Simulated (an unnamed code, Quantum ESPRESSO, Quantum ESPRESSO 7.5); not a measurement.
**Band offsets of the AlP/BeTe(110) superlattice, 5 + 5 layers, a = 5.473 Å**

Aim: valence and conduction offsets of the AlP/BeTe(110) superlattice, 5 + 5 layers, a = 5.473 Å from the line-up of mean potentials.

Program: Quantum ESPRESSO 7.5. Level of theory: plane-wave DFT, LDA, GBRV ultrasoft pseudopotentials (cross-check by the unnamed code with PAW datasets). Results are calculated unless marked as measured.

## (1) The structure

The cell holds 20 atoms: 5 Al, 5 P, 5 Be and 5 Te. Its edges and angles: a = 5.473 Å, b = 3.870 Å, c = 19.350 Å, α = 90.0°, β = 90.0°, γ = 90.0°. Regions: AlP, 10 atoms (5 Al and 5 P); BeTe, 10 atoms (5 Be and 5 Te). The structure's axis is c.

## (2) The superlattice in the unnamed code, atoms held

The atoms stay on the ideal cubic sites, so that each half of the superlattice is the very crystal whose bulk edges are computed below.

input.yaml

```yaml
crystal:
  lattice:
    - [5.473, 0.0, 0.0]
    - [0.0, 3.8699954134, 0.0]
    - [0.0, 0.0, 19.3499770672]
  atoms:
    - { symbol: Al, position: [0.0, 0.0, 0.0] }
    - { symbol: P, position: [0.25, 0.5, 0.0] }
    - { symbol: Al, position: [0.5, 0.5, 0.1] }
    - { symbol: P, position: [0.75, 0.0, 0.1] }
    - { symbol: Al, position: [0.0, 0.0, 0.2] }
    - { symbol: P, position: [0.25, 0.5, 0.2] }
    - { symbol: Al, position: [0.5, 0.5, 0.3] }
    - { symbol: P, position: [0.75, 0.0, 0.3] }
    - { symbol: Al, position: [0.0, 0.0, 0.4] }
    - { symbol: P, position: [0.25, 0.5, 0.4] }
    - { symbol: Be, position: [0.5, 0.5, 0.5] }
    - { symbol: Te, position: [0.75, 0.0, 0.5] }
    - { symbol: Be, position: [0.0, 0.0, 0.6] }
    - { symbol: Te, position: [0.25, 0.5, 0.6] }
    - { symbol: Be, position: [0.5, 0.5, 0.7] }
    - { symbol: Te, position: [0.75, 0.0, 0.7] }
    - { symbol: Be, position: [0.0, 0.0, 0.8] }
    - { symbol: Te, position: [0.25, 0.5, 0.8] }
    - { symbol: Be, position: [0.5, 0.5, 0.9] }
    - { symbol: Te, position: [0.75, 0.0, 0.9] }
kpoints:
  mp_grid: { grid: [6, 8, 1] }
hamiltonian:
  xc: lda
scf:
  occupations: { method: fermi_dirac, width: 0.02 }
  convergence: { dr2_threshold: 1.0e-08 }
output:
  eigenvalues: true
  write_potential: true
  write_density: true
  volumetric_format: npy
checkpoint:
  write: relax.run
  compress: false
  write_wavefunctions: false
```

Run with:

```console
> dft run input.yaml --threads 4 --pin off --max-ram 8192MiB --backend cpu --events-out ev --progress --plain --runs-dir out
```

Numbers of over 12 decimals in the logs are rounded to 6 here.

What it wrote:

```text
Engine: dft, aarch64-unknown-linux-gnu
Pseudopotentials: kind: paw
Pseudopotential: Al, paw, valence charge 3, recommended cutoff 420 eV (normal), Al.paw
Pseudopotential: P, paw, valence charge 5, recommended cutoff 420 eV (normal), P.paw
Pseudopotential: Be, paw, valence charge 2, recommended cutoff 420 eV (normal), Be.paw
Pseudopotential: Te, paw, valence charge 16, recommended cutoff 420 eV (normal), Te.paw
Functional definition: SPW92
  exchange = slater_x
  correlation = pw_c
Crystal: 20 atoms, lattice volume = 409.842 Å³
Basis set: ecut = 420 eV, 8043 PW (Γ)
Bands: 85, of which v1, the nominal top of the filled ones, is band 65 counted from 1 (64 counted from 0)
Symmetry: 4 space group operations
Space group: Pmm2 (ITA 25), of the structure as read, at distance tolerance 7.4e-5 Å
k-points: 20 of 48 (time reversal used)
Non-local potential: Al, projectors of the file, l = 0: 2, l = 1: 2, l = 2: 1
Non-local potential: P, projectors of the file, l = 0: 2, l = 1: 2, l = 2: 2
Non-local potential: Be, projectors of the file, l = 0: 2, l = 1: 2, l = 2: 1
Non-local potential: Te, projectors of the file, l = 0: 2, l = 1: 2, l = 2: 2, l = 3: 2
PAW form: soft (Blöchl's): semilocal exchange-correlation on the pseudo side does not see the compensation charge
PAW frozen core: Al, regenerated for the run's functional, and the local potential with it (the file was generated under x = pbe(κ = 0.804, μ = 0.219515), c = pbe(β = 0.066725))
PAW frozen core: P, regenerated for the run's functional, and the local potential with it (the file was generated under x = pbe(κ = 0.804, μ = 0.219515), c = pbe(β = 0.066725))
PAW frozen core: Be, regenerated for the run's functional, and the local potential with it (the file was generated under x = pbe(κ = 0.804, μ = 0.219515), c = pbe(β = 0.066725))
PAW frozen core: Te, regenerated for the run's functional, and the local potential with it (the file was generated under x = pbe(κ = 0.804, μ = 0.219515), c = pbe(β = 0.066725))
PAW one-centre angular grid: Al, 110 points (default); XC on 64 Gauss nodes
PAW one-centre angular grid: P, 110 points (default); XC on 64 Gauss nodes
PAW one-centre angular grid: Be, 110 points (default); XC on 64 Gauss nodes
PAW one-centre angular grid: Te, 590 points (default); XC on 64 Gauss nodes
Initial density: superposition of atomic densities (neutral atoms: chi_scale 0, normalization atom), corrected by the library's trained network
Initial wavefunctions: pseudopotential atomic-orbital guess
Functional: x = slater, c = lda
SCF iter   1: F=—  HF=-40779.681604 eV  |F-HF|=—  |Δ(HF+E_count)|=         —  Δρ=4.60e-3  dr2=1.01e-1  ethr=1.77e-3  ⟨swp⟩=12.2  Hψ=9709  notcnv=0  defer=60
preconditioner: auto → Resta (q_TF=auto, 2.253 Å⁻¹)  ε∞=4.5  [insulator: Δε(μ)=1.443 eV  Ē_g=8.808 eV  σ=0.020 eV  W_gap=1.00  n_scr=80 (ndim 8)  ℏωp=16.4 eV  f_vac=0.000  D(μ)=0.00/eV (n_scr^D=0)  ε∞_Penn≈4.5]
SCF iter   2: F=—  HF=-40779.662573 eV  |F-HF|=—  |Δ(HF+E_count)|=   1.90e-2  Δρ=2.27e-3  dr2=1.64e-2  ethr=7.74e-5  ⟨swp⟩=2.5  Hψ=2578  notcnv=0  defer=280
SCF iter   3: F=—  HF=-40779.658653 eV  |F-HF|=—  |Δ(HF+E_count)|=   3.92e-3  Δρ=5.06e-4  dr2=1.08e-3  ethr=1.26e-5  ⟨swp⟩=2.0  Hψ=2091  notcnv=0  defer=284
SCF iter   4: F=—  HF=-40779.658579 eV  |F-HF|=—  |Δ(HF+E_count)|=   7.34e-5  Δρ=1.00e-4  dr2=6.76e-5  ethr=8.33e-7  ⟨swp⟩=2.1  Hψ=2113  notcnv=0  defer=284
SCF iter   5: F=—  HF=-40779.658579 eV  |F-HF|=—  |Δ(HF+E_count)|=   1.86e-7  Δρ=2.56e-5  dr2=4.12e-6  ethr=5.20e-8  ⟨swp⟩=2.8  Hψ=2263  notcnv=0  defer=284
SCF iter   6: F=—  HF=-40779.658492 eV  |F-HF|=—  |Δ(HF+E_count)|=   8.70e-5  Δρ=6.32e-6  dr2=2.40e-7  ethr=3.17e-9  ⟨swp⟩=2.0  Hψ=2713  notcnv=0  defer=284
SCF iter   7: F=—  HF=-40779.658492 eV  |F-HF|=—  |Δ(HF+E_count)|=   1.96e-8  Δρ=1.93e-6  dr2=2.21e-8  ethr=1.85e-10  ⟨swp⟩=2.0  Hψ=2744  notcnv=0  defer=284
SCF iter   8: F=-40779.658492 eV  HF=-40779.658492 eV  |F-HF|=7.13e-10  |Δ(HF+E_count)|=   5.30e-9  Δρ=3.76e-7  dr2=1.16e-9  ethr=7.69e-12  ⟨swp⟩=13.4  Hψ=7795  notcnv=0
SCF 1 converged in 8 iterations: F = -40779.658492 eV  dr2 = 1.16e-9
  greatest PAW one-centre occupation: 0.999 electrons in one spin orbital (limit 2), on the Te atom at site 19 (counted from 0), in its partial waves of l = 2
SCF converged after 8 iterations
Free energy (F): -40779.658492 eV
Harris-Foulkes:  -40779.658492 eV  (|F-HF|=7.13e-10)
Internal energy: -40779.658492 eV  (E = F + TS)
E sigma→0 (E₀):  -40779.658492 eV
Fermi energy:    7.382124 eV
--- Per-component energies (eV) ---
  E_band       = -1352.895003
  E_kinetic    = 1487.380591
  E_local      = -15968.209020  (includes V_loc(G=0)·N_el)
  E_nonlocal   = -1262.349793
  E_hartree    = 8732.348483
  E_xc         = -1222.974372
  E_vxc        = -1083.674204  (∫ρ·V_xc dr)
  E_paw        = -27748.531975  (= ΣΔE_a)
  E_vpaw       = -1990.736945  (= ΣTr[D̂ρ^β])
  E_aug_tail   = -0.001088  (compensation charges beyond the density's cutoff)
  E_ewald      = -4801.731399
  E_core_change = 4.410082  (= ΣΔE_core)
  E_smearing   = -0.000000  (= −TS)
  E_closure    = 0.000000  (closes the sum)
  Σ components = -40779.658492   (vs F -40779.658492, Δ=0.00e0)
--- Band table (eV; the first three rows and the last of 20) ---
  k-point 0: bands = [... 61 lower, 6.5088, 6.5999, 6.6127, 6.6137, 8.1305, 8.7780, 8.7952, 9.0064, ... 16 higher]
  k-point 1: bands = [... 61 lower, 5.9058, 5.9099, 6.2760, 6.5741, 8.5075, 9.6522, 9.6677, 9.7613, ... 16 higher]
  k-point 2: bands = [... 61 lower, 5.3112, 5.3518, 5.5858, 6.4184, 8.9609, 9.0696, 9.1164, 9.3479, ... 16 higher]
  k-point 19: bands = [... 61 lower, 5.4396, 5.6694, 5.7650, 5.8797, 9.4286, 9.5110, 10.3616, 10.4486, ... 16 higher]
```

Elapsed: 25 s, on 4 threads of Arm Neoverse V1, shared host; peak memory 1.3 GiB; 99 s of CPU time.

This step gave:

- free energy: -40779.6585 eV
- Fermi energy: 7.382 eV
- gap by band count: 1.517 eV
- symmetry operations: 4

## (3) Self-consistent run of bulk AlP

Each bulk is run alone at the common lattice constant, to place its band edges against its own mean potential.

Level of this step: plane-wave DFT, LDA, GBRV ultrasoft pseudopotentials (Quantum ESPRESSO 7.5).

System of this step: AlP, zinc blende at a = 5.473 Å. The structure is cubic, space group F-43m (No. 216). The conventional cell has a = 5.473 Å, b = 5.473 Å, c = 5.473 Å, α = 90.00°, β = 90.00°, γ = 90.00°. Nearest to Al lie 4 P at 2.37 Å. Nearest to P lie 4 Al at 2.37 Å. Farther neighbours are not listed.

a.in

```
&control
  prefix = 'a'
  outdir = './out'
  pseudo_dir = './pseudo'
  calculation = 'scf'
  tprnfor = .true.
/
&system
  ibrav = 0
  nat = 4
  ntyp = 2
  ecutwfc = 40
  ecutrho = 200
  occupations = 'smearing'
  smearing = 'fd'
  degauss = 0.002
/
&electrons
  conv_thr = 1e-07
  mixing_beta = 0.5
  electron_maxstep = 120
/
ATOMIC_SPECIES
  Al  26.9815  al_lda_v1.uspp.F.UPF
  P   30.9738  p_lda_v1.5.uspp.F.UPF
CELL_PARAMETERS angstrom
  5.47300000000000 0.00000000000000 0.00000000000000
  0.00000000000000 3.86999541343397 0.00000000000000
  0.00000000000000 0.00000000000000 3.86999541343397
ATOMIC_POSITIONS crystal
  Al  0.000000000000 0.000000000000 0.000000000000
  P   0.250000000000 0.500000000000 0.000000000000
  Al  0.500000000000 0.500000000000 0.500000000000
  P   0.750000000000 0.000000000000 0.500000000000
K_POINTS automatic
  6 8 8 0 0 0
```

Run with:

```console
> OMP_NUM_THREADS=1 mpirun -n 4 pw.x -nk 4 -in a.in > a.out
```

What it wrote:

```text
Program PWSCF v.7.5 starts
[citation notice left out]

     Parallel version (MPI & OpenMP), running on       4 processor cores
     Number of MPI processes:                 4
     Threads/MPI process:                     1

     MPI processes distributed on     1 nodes
[...]
Current dimensions of program PWSCF are:
     Max number of different atomic species (ntypx) = 10
     Max number of k-points (npk) =  40000
     Max angular momentum in pseudopotentials (lmaxx) =  4
     Found identity + ( -0.5000 -0.5000 -0.5000) symmetry
     This is a supercell, fractional translations are disabled
     Message from routine setup:
     using ibrav=0 with symmetry is DISCOURAGED, use correct ibrav instead

     K-points division:     npool     =       4
     Subspace diagonalization in iterative solution of the eigenvalue problem:
     a serial algorithm will be used

     G-vector sticks info
     --------------------
     sticks:   dense  smooth     PW     G-vecs:    dense   smooth      PW
     Sum        1211     965    299                26427    18841    3227

     Using Slab Decomposition

     bravais-lattice index     =            0
     lattice parameter (alat)  =      10.3425  a.u.
     unit-cell volume          =     553.1500 (a.u.)^3
     number of atoms/cell      =            4
     number of atomic types    =            2
     number of electrons       =        16.00
     number of Kohn-Sham states=           12
     kinetic-energy cutoff     =      40.0000  Ry
     charge density cutoff     =     200.0000  Ry
     scf convergence threshold =      1.0E-07
     mixing beta               =       0.5000
     number of iterations used =            8  plain     mixing
     Exchange-correlation=  SLA  PZ   NOGX NOGC
                           (   1   1   0   0   0   0   0)

     celldm(1)=  10.342471  celldm(2)=   0.000000  celldm(3)=   0.000000
     celldm(4)=   0.000000  celldm(5)=   0.000000  celldm(6)=   0.000000

     crystal axes: (cart. coord. in units of alat)
               a(1) = (   1.000000   0.000000   0.000000 )
               a(2) = (   0.000000   0.707107   0.000000 )
               a(3) = (   0.000000   0.000000   0.707107 )

     reciprocal axes: (cart. coord. in units 2 pi/alat)
               b(1) = (  1.000000  0.000000  0.000000 )
               b(2) = (  0.000000  1.414214  0.000000 )
               b(3) = (  0.000000  0.000000  1.414214 )

     PseudoPot. # 1 for Al read from file:
     ./pseudo/al_lda_v1.uspp.F.UPF
     Pseudo is Ultrasoft + core correction, Zval =  3.0
     Generated by new atomic code, or converted to UPF format
     Using radial grid of  893 points,  3 beta functions with:
                l(1) =   0
                l(2) =   1
                l(3) =   2
     Q(r) pseudized with  8 coefficients,  rinner =    0.900   0.900   0.900
                                                       0.900   0.900

     PseudoPot. # 2 for P  read from file:
     ./pseudo/p_lda_v1.5.uspp.F.UPF
     Pseudo is Ultrasoft + core correction, Zval =  5.0
     Generated by new atomic code, or converted to UPF format
     Using radial grid of  903 points,  6 beta functions with:
                l(1) =   0
                l(2) =   0
                l(3) =   1
                l(4) =   1
                l(5) =   2
                l(6) =   2
     Q(r) pseudized with  8 coefficients,  rinner =    1.300   1.300   1.300
                                                       1.300   1.300

     atomic species   valence    mass     pseudopotential
     Al                3.00    26.98150     Al( 1.00)
     P                 5.00    30.97380     P ( 1.00)

      8 Sym. Ops. (no inversion) found

   Cartesian axes

     site n.     atom                  positions (alat units)
         1        Al     tau(   1) = (   0.0000000   0.0000000   0.0000000  )
         2        P      tau(   2) = (   0.2500000   0.3535534   0.0000000  )
         3        Al     tau(   3) = (   0.5000000   0.3535534   0.3535534  )
         4        P      tau(   4) = (   0.7500000   0.0000000   0.3535534  )

     number of k points=    60  Fermi-Dirac smearing, width (Ry)=  0.0020
                       cart. coord. in units 2pi/alat
        k(    1) = (   0.0000000   0.0000000   0.0000000), wk =   0.0052083
        k(    2) = (   0.0000000   0.0000000   0.1767767), wk =   0.0208333
        k(    3) = (   0.0000000   0.0000000   0.3535534), wk =   0.0208333
        k(    4) = (   0.0000000   0.0000000   0.5303301), wk =   0.0208333
        k(    5) = (   0.0000000   0.0000000  -0.7071068), wk =   0.0104167
        k(    6) = (   0.0000000   0.1767767   0.1767767), wk =   0.0208333
        k(    7) = (   0.0000000   0.1767767   0.3535534), wk =   0.0416667
        k(    8) = (   0.0000000   0.1767767   0.5303301), wk =   0.0416667
        k(    9) = (   0.0000000   0.1767767  -0.7071068), wk =   0.0208333
        k(   10) = (   0.0000000   0.3535534   0.3535534), wk =   0.0208333
[...]
k(   60) = (  -0.5000000  -0.7071068  -0.7071068), wk =   0.0052083

     Dense  grid:    26427 G-vectors     FFT dimensions: (  48,  36,  36)

     Smooth grid:    18841 G-vectors     FFT dimensions: (  45,  30,  30)

     Initial potential from superposition of free atoms

     starting charge      15.9953, renormalised to      16.0000
     Starting wfcs are   16 randomized atomic wfcs

     Self-consistent Calculation

     iteration #  1     ecut=    40.00 Ry     beta= 0.50
     Davidson diagonalization with overlap
     ethr =  1.00E-02,  avg # of iterations =  3.6

     total energy              =     -44.55896762 Ry
     estimated scf accuracy    <       0.18445698 Ry

     iteration #  2     ecut=    40.00 Ry     beta= 0.50
[...]
total energy              =     -44.58591497 Ry
     estimated scf accuracy    <       0.01486044 Ry

     iteration #  3     ecut=    40.00 Ry     beta= 0.50
[...]
total energy              =     -44.58576984 Ry
     estimated scf accuracy    <       0.00269438 Ry

     iteration #  4     ecut=    40.00 Ry     beta= 0.50
[...]
total energy              =     -44.58591908 Ry
     estimated scf accuracy    <       0.00003308 Ry

     iteration #  5     ecut=    40.00 Ry     beta= 0.50
[...]
c_bands:  1 eigenvalues not converged
[...]
total energy              =     -44.58596775 Ry
     estimated scf accuracy    <       0.00002564 Ry

     iteration #  6     ecut=    40.00 Ry     beta= 0.50
[...]
total energy              =     -44.58597382 Ry
     estimated scf accuracy    <       0.00000046 Ry

     iteration #  7     ecut=    40.00 Ry     beta= 0.50
[...]
End of self-consistent calculation

          k = 0.0000 0.0000 0.0000 (  2405 PWs)   bands (ev):

    -6.7382  -4.3907  -0.5930   2.6358   2.6358   4.7603   4.7603   4.7603
     6.2183   7.0823   7.7698   9.1978

          k = 0.0000 0.0000 0.1768 (  2381 PWs)   bands (ev):

    -6.6228  -4.3811  -0.5075   2.0528   2.7319   3.9261   4.4770   4.7322
     6.5915   7.8230   8.3151   9.1768

          k = 0.0000 0.0000 0.3536 (  2359 PWs)   bands (ev):

    -6.2881  -4.4206  -0.3120   1.3043   2.5357   3.0083   3.7335   4.6120
     7.0653   8.7979   9.3310   9.6274

          k = 0.0000 0.0000 0.5303 (  2364 PWs)   bands (ev):

    -5.7751  -4.6710  -0.1042   1.2817   1.2865   2.7898   3.4254   4.3348
     7.6784   8.8849   9.8589  10.1329

          k = 0.0000 0.0000-0.7071 (  2342 PWs)   bands (ev):

    -5.1780  -5.1780   0.3738   0.3739   1.8972   1.8973   3.9059   3.9059
     8.3876   8.3877  10.6950  10.8389

          k = 0.0000 0.1768 0.1768 (  2371 PWs)   bands (ev):

    -6.5083  -4.3654  -0.4294   2.0827   2.2250   3.6128   4.2807   4.2807
     7.3044   8.2050   8.5681   8.9029

[...]
the Fermi energy is     5.4481 ev

!    total energy              =     -44.58597409 Ry
     estimated scf accuracy    <       0.00000009 Ry
     smearing contrib. (-TS)   =      -0.00000000 Ry
     internal energy E=F+TS    =     -44.58597409 Ry

     The total energy is F=E-TS. E is the sum of the following terms:
     one-electron contribution =       6.84620556 Ry
     hartree contribution      =       3.69797103 Ry
     xc contribution           =     -20.33316874 Ry
     ewald contribution        =     -34.79698194 Ry

     convergence has been achieved in   7 iterations

     Forces acting on atoms (cartesian axes, Ry/au):

     atom    1 type  1   force =     0.00000000    0.00000000    0.00000000
     atom    2 type  2   force =     0.00000262    0.00000000    0.00000000
     atom    3 type  1   force =     0.00000000    0.00000000    0.00000000
     atom    4 type  2   force =    -0.00000262    0.00000000    0.00000000

     Total force =     0.000004     Total SCF correction =     0.000059
     SCF correction compared to forces is large: reduce conv_thr to get better values

[...]
=------------------------------------------------------------------------------=
   JOB DONE.
=------------------------------------------------------------------------------=
```

Read from the output:

- free energy: -606.6231 eV
- Fermi energy: 5.448 eV

The run needed 7 iterations to bring the estimated error under 1e-07 Ry.

(Continued in part 2 of 7.)

[Logs are printed without paths, hosts, clocks, repeated set-up lines and the standing remarks that a program may print on its own settings, such as how far it seeks lower states.]

[Hosts, paths, dates, database ids (printed as entryN), source tags and the programs' standing remarks are cut or masked in the printed files.]

[Maps of the electrostatic potential energy from the unnamed code leave out the sawtooth potential of an applied field or a dipole correction, so their vacuum need not be flat; planar profiles and work functions include it.]
